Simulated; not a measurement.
# (AgCl)2(AgBr)2 [001] superlattice, started as rocksalt type: from the cell to its phonons, part 2 of 3

Task: relax (AgCl)2(AgBr)2 [001] superlattice, started as rocksalt type, then find its harmonic phonons.

DFT PBEsol, scalar-relativistic, plane waves, PAW.

So far: Starting point; Relaxation.

The structure was built from a prototype and need not be the compound's stable phase.

## (2) Relaxation (continued)

Valence density in the ac plane at fractional y = 0.000, with atoms of Ag and Br and Cl within 0.2 Å of it. It is the smooth field of the valence electrons, not physical close to the nuclei.

Ten steps, logarithmic in the rise over the least value, from '_' (0 e/Å³) to '@' (19 e/Å³), each cell a mean:
```
%%%%**--..__________..==##%%
++==--..______________::--==
::....__________________....
--::::..____________....::--
--==--::..________....----==
..--==--::..______..::--==::
--------..________..::--==--
----::....__________..::----
......__________________....
::::..________________....::
##**==::..__________..::++**
@@@@##==..________..::++##@@
@@%%**==..__________::==##@@
**++==::..__________..::==**
::::..________________....::
::::....______________....::
====--::..__________..::--==
--====--..________..::--====
--====--..________..::--====
====--::..__________..::--==
::::..________________....::
----::..______________..::--
%%##++--..__________..--**##
@@@@##==..__________::++%%@@
```
Columns run along a (4.0 Å), rows up along c (11.1 Å). Atoms in or near the plane, at fractional coordinates: Ag at (0.00, 0.01), Ag at (0.00, 0.49), Br at (0.00, 0.75), Cl at (0.00, 0.25).

In this step the volume went from 22.67 to 21.59 Å³/atom.

## (3) Tight relaxation

Phonons need a cell at rest on their own settings, so the relaxation is repeated with tight tolerances on forces and stress, using the mesh and the filling of the phonon run that follows.

Contents of input.yaml:

```yaml
crystal:
  lattice:
    - [2.7951537347, 2.7951537347, 0.0]
    - [-2.7951537347, 2.7951537347, 0.0]
    - [0.0, 0.0, 11.0532734689]
  atoms:
    - { symbol: Ag, position: [0.0, 0.0, 0.0058920874] }
    - { symbol: Ag, position: [0.5, 0.5, 0.2441079126] }
    - { symbol: Ag, position: [0.0, 0.0, 0.4926990872] }
    - { symbol: Ag, position: [0.5, 0.5, 0.7573009128] }
    - { symbol: Br, position: [0.5, 0.5, 0.495236334] }
    - { symbol: Br, position: [1.0, 0.0, 0.754763666] }
    - { symbol: Cl, position: [0.5, 0.5, 0.0049903839] }
    - { symbol: Cl, position: [1.0, 0.0, 0.2450096161] }
kpoints:
  mp_grid: { grid: [8, 8, 4] }
hamiltonian:
  xc: pbesol
scf:
  occupations: { method: fixed }
output:
  forces: true
  stress: true
  eigenvalues: true
  write_density: true
  write_potential: true
  elf: true
  volumetric_format: npy
relax:
  adjacent_minimum: "off"
  f_tol: 0.001
  max_steps: 60
  cell: { stress_tol: 0.01 }
```

The run is started by

```
$ dft run input.yaml --threads 8 --pin off --max-ram 14336MiB --backend cpu --events-out ev --progress --plain --runs-dir out
```

Numbers of over 12 decimals in the logs are rounded to 6 here.

The program printed:

```text
[...]
Crystal: 8 atoms, lattice volume = 172.716 Å³
Basis set: ecut = 420 eV, 3413 PW (Γ), exchange–correlation on 54×54×150 points (8 copies of the dense FFT grid, shifted against one another)
Bands: 63, of which v1, the nominal top of the filled ones, is band 52 counted from 1 (51 counted from 0)
Symmetry: 16 space group operations
[...]
k-points: 45 of 256
[...]
- [-2.795268, 2.795268, 0.0]
    - [0.0, 0.0, 11.053608]
  atoms:
    - { symbol: Ag, position: [0, 0, 0.00579642] }
    - { symbol: Ag, position: [0.5, 0.5, 0.244204] }
    - { symbol: Ag, position: [0, 0, 0.492575] }
    - { symbol: Ag, position: [0.5, 0.5, 0.757425] }
    - { symbol: Br, position: [0.5, 0.5, 0.495313] }
    - { symbol: Br, position: [1.0, 0.0, 0.754687] }
    - { symbol: Cl, position: [0.5, 0.5, 0.00510556] }
    - { symbol: Cl, position: [1.0, 0.0, 0.244894] }
[key lines of the parts left out:]
SCF converged after 5 iterations
Free energy (F): -37686.085372 eV
Fermi energy:    8.857622 eV
P = ⅓ Tr σ = -0.0011 GPa (-0.011 kbar)
```

It took 18 s on 8 threads of Intel Xeon Platinum 8259CL at 2.50GHz (Skylake/Cascade Lake), shared host; peak memory 1 GiB; 2.2 min of CPU time.

Little changed from the start: no atom moved by 0.005 Å and no cell edge by 0.1 %.

Numbers from this step:

| Item | Value |
| --- | --- |
| pressure | -0.001110 GPa |
| gap on the k-mesh | 0.5018 eV |
| direct gap on mesh | 2.212 eV |

Electrostatic potential energy in the ac plane at fractional y = 0.000, with atoms of Ag and Br and Cl within 0.2 Å of it. With pseudopotentials it is smooth inside the atoms' cores, unlike the true potential.

Values in eV, 24 rows by 14 columns, each cell a mean:
```
-28 -24 -14  -1   9  12  13  13  13  11   7  -5 -18 -26
 -8  -5   2   8  11  13  13  14  13  13  11   7   0  -6
  8   9  11  12  13  13  14  14  14  13  13  12  10   9
 -1   2   7  11  12  13  13  13  13  13  12  10   6   1
-42 -37 -16   4  10  12  13  13  13  12   9  -1 -25 -39
-48 -48 -41  -7   8  12  13  13  13  11   6 -16 -47 -48
-47 -46 -28   0   9  12  13  13  13  12   8  -7 -37 -46
-15  -9   3   9  12  13  13  13  13  13  11   8  -1 -11
  9  10  11  12  13  13  14  14  14  13  13  12  11   9
  5   6   9  11  12  13  13  14  13  13  12  11   8   6
-17 -14  -5   5  10  12  13  13  13  12   9   3  -8 -15
-32 -29 -19  -4   7  12  13  13  12  11   5  -9 -23 -30
-32 -28 -18  -4   8  12  13  13  13  11   5  -8 -22 -29
-16 -12  -3   6  10  12  13  13  13  12  10   3  -7 -14
  6   7  10  11  13  13  14  14  13  13  12  11   9   7
  7   8  11  12  13  14  14  14  14  13  13  12  10   8
-22 -16  -1   9  12  13  14  14  14  13  12   7  -6 -18
-46 -41 -23   1  10  13  13  13  13  12   9  -5 -31 -43
-44 -39 -20   2  11  13  13  13  13  13  10  -3 -28 -41
-15  -9   2  10  12  13  14  14  14  13  12   8  -1 -11
  8   9  11  12  13  14  14  14  14  13  13  12  10   9
 -1   1   6  10  12  13  14  14  13  13  12   9   5   0
-23 -20 -10   2  10  12  13  13  13  12   8  -1 -14 -21
-33 -30 -20  -5   7  12  13  13  13  11   5 -10 -24 -31
```
Columns run along a (4.0 Å; values clipped at the 3rd and 97th percentile), rows up along c (11.1 Å). Atoms in or near the plane, at fractional coordinates: Ag at (0.00, 0.01), Ag at (0.00, 0.49), Br at (0.00, 0.75), Cl at (0.00, 0.24).

Valence density in the ac plane at fractional y = 0.000, with atoms of Ag and Br and Cl within 0.2 Å of it. It is the smooth field of the valence electrons, not physical close to the nuclei.

Values in e/Å³, 24 rows by 14 columns, each cell a mean:
```
12  8  3  1  0  0  0  0  0  0  0  1  5  9
 2  1  1  0  0  0  0  0  0  0  0  0  1  2
 0  0  0  0  0  0  0  0  0  0  0  0  0  0
 1  1  0  0  0  0  0  0  0  0  0  0  0  1
 1  1  1  1  0  0  0  0  0  0  0  1  1  1
 0  1  1  1  0  0  0  0  0  0  0  1  1  1
 1  1  1  1  0  0  0  0  0  0  0  1  1  1
 1  1  1  0  0  0  0  0  0  0  0  0  1  1
 0  0  0  0  0  0  0  0  0  0  0  0  0  0
 0  0  0  0  0  0  0  0  0  0  0  0  0  0
 5  3  1  0  0  0  0  0  0  0  0  1  2  4
16 12  5  1  0  0  0  0  0  0  0  2  7 13
16 11  4  1  0  0  0  0  0  0  0  2  6 13
 4  3  1  0  0  0  0  0  0  0  0  1  2  3
 0  0  0  0  0  0  0  0  0  0  0  0  0  0
 0  0  0  0  0  0  0  0  0  0  0  0  0  0
 1  1  1  0  0  0  0  0  0  0  0  0  1  1
 1  1  1  1  0  0  0  0  0  0  0  1  2  1
 1  1  1  1  0  0  0  0  0  0  0  1  2  1
 1  1  1  0  0  0  0  0  0  0  0  0  1  1
 0  0  0  0  0  0  0  0  0  0  0  0  0  0
 1  1  0  0  0  0  0  0  0  0  0  0  0  1
 8  6  2  1  0  0  0  0  0  0  0  1  3  6
19 13  5  1  0  0  0  0  0  0  0  2  8 15
```
Columns run along a (4.0 Å), rows up along c (11.1 Å). Atoms in or near the plane, at fractional coordinates: Ag at (0.00, 0.01), Ag at (0.00, 0.49), Br at (0.00, 0.75), Cl at (0.00, 0.24).

ELF in the ac plane at fractional y = 0.000, with atoms of Ag and Br and Cl within 0.2 Å of it. It is the smooth field of the valence electrons, not physical close to the nuclei.

Values, 24 rows by 14 columns, each cell a mean:
```
0.67 0.61 0.47 0.30 0.16 0.07 0.04 0.03 0.05 0.10 0.19 0.35 0.52 0.63
0.37 0.33 0.24 0.16 0.10 0.05 0.03 0.02 0.03 0.06 0.11 0.18 0.27 0.34
0.21 0.20 0.17 0.13 0.08 0.04 0.02 0.02 0.02 0.05 0.10 0.14 0.18 0.20
0.77 0.75 0.67 0.53 0.32 0.11 0.04 0.03 0.05 0.17 0.38 0.58 0.71 0.76
0.50 0.64 0.83 0.80 0.60 0.26 0.08 0.05 0.11 0.37 0.67 0.82 0.79 0.59
0.02 0.13 0.67 0.85 0.70 0.34 0.11 0.06 0.14 0.47 0.77 0.84 0.48 0.07
0.24 0.43 0.79 0.83 0.66 0.30 0.10 0.05 0.12 0.43 0.73 0.84 0.70 0.35
0.83 0.83 0.79 0.67 0.44 0.16 0.05 0.03 0.07 0.24 0.52 0.72 0.82 0.83
0.42 0.40 0.34 0.24 0.13 0.05 0.02 0.02 0.03 0.07 0.16 0.27 0.36 0.41
0.19 0.17 0.14 0.11 0.07 0.04 0.03 0.02 0.03 0.05 0.08 0.12 0.15 0.18
0.51 0.46 0.34 0.21 0.13 0.07 0.05 0.04 0.05 0.09 0.14 0.25 0.39 0.48
0.77 0.68 0.52 0.33 0.17 0.09 0.06 0.05 0.06 0.11 0.20 0.39 0.58 0.71
0.75 0.67 0.51 0.33 0.17 0.09 0.06 0.05 0.06 0.11 0.20 0.38 0.57 0.69
0.48 0.43 0.32 0.20 0.12 0.07 0.04 0.04 0.05 0.08 0.14 0.23 0.36 0.45
0.16 0.15 0.12 0.10 0.06 0.04 0.02 0.02 0.03 0.04 0.07 0.10 0.13 0.15
0.56 0.53 0.44 0.30 0.15 0.05 0.02 0.02 0.03 0.08 0.19 0.34 0.47 0.54
0.83 0.84 0.82 0.72 0.46 0.15 0.05 0.03 0.06 0.24 0.55 0.76 0.84 0.84
0.43 0.66 0.84 0.83 0.64 0.25 0.07 0.04 0.09 0.37 0.72 0.85 0.81 0.59
0.53 0.70 0.84 0.82 0.62 0.24 0.07 0.04 0.09 0.36 0.70 0.84 0.82 0.65
0.83 0.83 0.78 0.65 0.40 0.13 0.04 0.03 0.05 0.20 0.48 0.70 0.81 0.83
0.40 0.38 0.31 0.22 0.12 0.04 0.02 0.02 0.02 0.06 0.14 0.25 0.34 0.38
0.25 0.23 0.17 0.12 0.08 0.04 0.02 0.02 0.03 0.05 0.09 0.13 0.19 0.24
0.60 0.54 0.41 0.26 0.14 0.07 0.04 0.03 0.04 0.09 0.17 0.30 0.46 0.56
0.82 0.71 0.54 0.36 0.18 0.08 0.05 0.04 0.05 0.11 0.22 0.41 0.60 0.74
```
Columns run along a (4.0 Å), rows up along c (11.1 Å). Atoms in or near the plane, at fractional coordinates: Ag at (0.00, 0.01), Ag at (0.00, 0.49), Br at (0.00, 0.75), Cl at (0.00, 0.24).

The largest force component left is 0.76 meV/Å and the pressure is -0.001 GPa, within the tolerances set. The cell now holds 21.59 Å³/atom.

[end of part 2 of 3]

[Logs are printed without paths, hosts, clocks, repeated set-up lines and the standing remarks that a program may print on its own settings, such as how far it seeks lower states.]

[Hosts, paths, dates, database ids (printed as entryN), source tags and the programs' standing remarks are cut or masked in the printed files.]
